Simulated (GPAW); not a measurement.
Computed results, one entry a study.

Work function of 1T-BiSI monolayer at several levels. The cell holds 3 atoms: 1 I, 1 Bi and 1 S. Its edges and angles: a = 4.189 Å, b = 4.189 Å, c = 19.520 Å, α = 90.0°, β = 90.0°, γ = 120.0°. Vacuum lies along c. The calculation used GPAW, PAW setups; slab in vacuum (and 2 further levels or steps) in GPAW 26.7.0, with mode pw, cutoff 400 eV, PBE, k mesh (9, 9), fermi-dirac smearing, smearing width 0.05 eV, nbands 160, dipole on, probe 5.8 Å, vac 8 Å in one of its runs. The work function, upper and lower face (Fermi level placed in the gap by the smearing) is 5.524 and 5.109 eV and the ionisation energy from the upper face (highest filled level on the mesh) is 6.54 eV. The electron affinity from the upper face (lowest empty Kohn-Sham level on the mesh) is 4.61 eV and the dipole along the normal is -0.0347 e Å. It took 9 runs, 12 min in all on 1 thread of Arm Neoverse V1, shared host (the runs of this entry). With plane waves and PBE the ionisation energy from the upper face is 6.54 eV and the Kohn-Sham electron affinity 4.61 eV. The two faces differ by 0.41 eV, the step that the slab's dipole makes (e p/(ε0 A) gives 0.41 eV), so the dipole layer is needed. The levels nearest the Fermi level on the mesh lie 1.93 eV apart, so the slab is gapped there: the smearing puts the Fermi level inside the gap, and from either face the ionisation energy is the work function plus 1.0 eV. Both are Kohn-Sham levels on the mesh, and semilocal gaps are too small, so the affinity tends to come out too large and the ionisation energy too small. Work functions of a gapped slab move with the place of the Fermi level in the gap; over the runs without a planted fault the highest filled level on the mesh lies 6.41 (lcao) to 6.90 eV (vdW-DF2) under the upper vacuum level. The relaxation of atoms and cell ran in a fully periodic cell without the dipole layer, so the atoms of this polar layer felt a small spurious field. The layer's cell and atoms come from the relaxation; spin-orbit coupling and temperature are left out.

[Hosts, paths, dates, database ids (printed as entryN), source tags and the programs' standing remarks are cut or masked in the printed files.]
